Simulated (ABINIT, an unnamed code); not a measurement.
Computed results, one entry a study.

### GeTe3Pb (Pm-3m): zone-centre phonons

The structure is cubic, space group Pm-3m (No. 221). The conventional cell has a = 5.333 Å, b = 5.333 Å, c = 5.333 Å, α = 90.00°, β = 90.00°, γ = 90.00°. Nearest to Pb lie 12 Te at 3.77 Å. Nearest to Ge lie 6 Te at 2.67 Å. Nearest to Te lie 2 Ge at 2.67 Å. Farther neighbours and most contacts between anions are not listed.

```xyz
5
Lattice="5.3330 0.0000 0.0000 0.0000 5.3330 0.0000 0.0000 0.0000 5.3330" Properties=species:S:1:pos:R:3 pbc="T T T"
Pb    0.0000    0.0000    0.0000
Ge    2.6665    2.6665    2.6665
Te    2.6665    2.6665    0.0000
Te    2.6665    0.0000    2.6665
Te    0.0000    2.6665    2.6665
```

```yaml
method: DFT LDA, scalar-relativistic, plane waves, HGH norm-conserving pseudopotentials
program: ABINIT 10.8.3
settings_of_one_run: cutoff 26 Ha, 4×4×4 k-mesh, ecutsm 3 Ha, nonlocal form spherical harmonics, methfessel-paxton occupations, smearing width 0.01 Ha, q point (0, 0, 0), tolvrs 1.00e-10
notes: The structure was built from a prototype and need not be the compound’s stable phase. The program’s warnings: Pseudopotential file pspxc: 1, not equal TO input ixc: 7 
. Spin-orbit coupling is left out, which can matter for the heavy elements here. The HGH files keep few electrons and have no core correction, which is cheap but rough for Ge and Pb. In a metal the frequencies hang on the k mesh and the smearing, most of all near Kohn anomalies.
space_group_after_relaxation: Pm-3m
volume_per_atom: 30.3 Å³
highest_optical_zone_centre_mode_no_lo_to_term: 165.9 cm⁻¹
lowest_optical_zone_centre_mode: -90.0 cm⁻¹
imaginary_optical_modes_at_the_zone_centre_no_q_mesh_in_this_session: yes
```

At the LDA level the optical modes of GeTe3Pb (Pm-3m) at the zone centre run from 90i to 166 cm⁻¹, so the structure is a saddle point, with 9 modes beyond 10i cm⁻¹ there. These are harmonic frequencies at zero temperature: anharmonic shifts and linewidths and thermal expansion are left out.

Measured cost of this study's runs, whether or not they are used above (LDA, GeTe3Pb, 5 atoms), on shared hosts:

| program | run | k-mesh | cutoff | hardware | runs | wall time |
| --- | --- | --- | --- | --- | --- | --- |
| unnamed code | SCF | 4×4×4 | 1120 eV | 4 threads of Arm Neoverse V2 | 1 | 3.1 s |
| unnamed code | cell relaxation | 6×6×6 | 1120 eV | 4 threads of Arm Neoverse V2 | 1 | 20 s |

Each time is that of one step. Some steps read the files of earlier runs, which need not all be listed here.

[Host names and launcher messages were left out of these logs when they were recorded.]

[Logs are printed without paths, hosts, clocks, repeated set-up lines and the standing remarks that a program may print on its own settings, such as how far it seeks lower states.]

[Hosts, paths, dates, database ids (printed as entryN), source tags and the programs' standing remarks are cut or masked in the printed files.]
